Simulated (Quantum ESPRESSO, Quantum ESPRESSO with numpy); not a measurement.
# SiC (2H polytype, cell built by hand): Seebeck coefficient, 600 K against p-type doping, fitted and tested on a withheld row

System: SiC (2H polytype, cell built by hand), 2 Si and 2 C in the cell, space group P6_3mc. Cell as run: a = 3.076, b = 3.076, c = 5.047 Å, angles 90.0, 90.0, 120.0°, 4 atoms. From the study “Band extrema and thermoelectric coefficients of SiC (2H polytype, cell built by hand)”.

Method: DFT PBEsol, scalar-relativistic, plane waves, GBRV ultrasoft pseudopotentials (Quantum ESPRESSO 7.5). Settings shared by all rows: cutoff 45 Ry. Semilocal functionals usually give gaps that are too small, and light masses that are too light along with them. The cell was built by hand with ideal stacking and relaxed free-standing, without a substrate.

Mean of the diagonal.

The table, with one value held back:

```
p-type doping (cm⁻³)  Seebeck coefficient, 600 K (μV/K)
            1.000e17                              879.6
            1.000e18                                  ?
            3.000e18                              586.6
            1.000e19                              483.2
            3.000e19                              389.3
            1.000e20                              288.6
            3.000e20                              202.2
            1.000e21                              121.6
```

What Seebeck coefficient, 600 K should the row at p-type doping = 1.000e18 cm⁻³ hold? Fit a suitable law to the other rows.

**Law.** For a non-degenerate semiconductor the Seebeck coefficient moves by (k/e) ln 10 = 198 μV/K for each decade of carriers, a straight line in log10 n. Only rows with |S| over 200 μV/K (a picked bound, near the onset of degeneracy) and past any maximum of |S| are used. In symbols, S = c0 + c1 log10 n, with Seebeck coefficient, 600 K in μV/K.

**Fit.** Least squares on 6 rows: the means are 19.0718 for log10 n and 471.583 for the value; the sums about the means are Sxx = 7.65163 and Sxy = -1496.3. So c1 = Sxy/Sxx = -195.553 and c0 = 471.583 − c1 × 19.0718 = 4201.14.

```
p-type doping (cm⁻³)  log10 n  computed     fit  computed − fit
            1.000e17       17     879.6  876.74            2.86
            3.000e18   18.477     586.6  587.91           -1.31
            1.000e19       19     483.2  485.63           -2.43
            3.000e19   19.477     389.3  392.35           -3.05
            1.000e20       20     288.6  290.08           -1.48
            3.000e20   20.477     202.2  196.80            5.40
```

The slope is -196 μV/K a decade, 99 % of the non-degenerate 198.

**Prediction.** At p-type doping = 1.000e18 cm⁻³, log10 n = 18, so the law predicts 681.19 μV/K. The computed value is 681.2 μV/K, within one unit of its last digit of the prediction. The row lies between fitted rows, so this is an interpolation. The miss is of the size of the rounding of the printed values.

Measured cost of this study's runs, whether or not they are used above (Quantum ESPRESSO's pw.x, PBEsol, SiC, 4 atoms, cutoff 45 Ry), all on 4 MPI ranks of Intel Xeon at 2.70GHz, shared host:

| run | k-mesh | dense mesh | runs | wall time |
| --- | --- | --- | --- | --- |
| SCF | 6×6×4 | – | 1 | 4.6 s |
| cell relaxation | 9×9×6 | – | 1 | 24 s |
| SCF | 9×9×6 | – | 1 | 8.8 s |
| states at fixed density | 18×18×8 | 18×18×8 | 1 | 17 s |
| bands at fixed density | – | – | 4 | 3 to 15 s each |

Each time is that of one step. Some steps read the files of earlier runs, which need not all be listed here.

[Launcher and loader lines and one remark on files are left out of these logs.]

[Logs are printed without paths, hosts, clocks, repeated set-up lines and the standing remarks that a program may print on its own settings, such as how far it seeks lower states.]

[Hosts, paths, dates, database ids (printed as entryN), source tags and the programs' standing remarks are cut or masked in the printed files.]
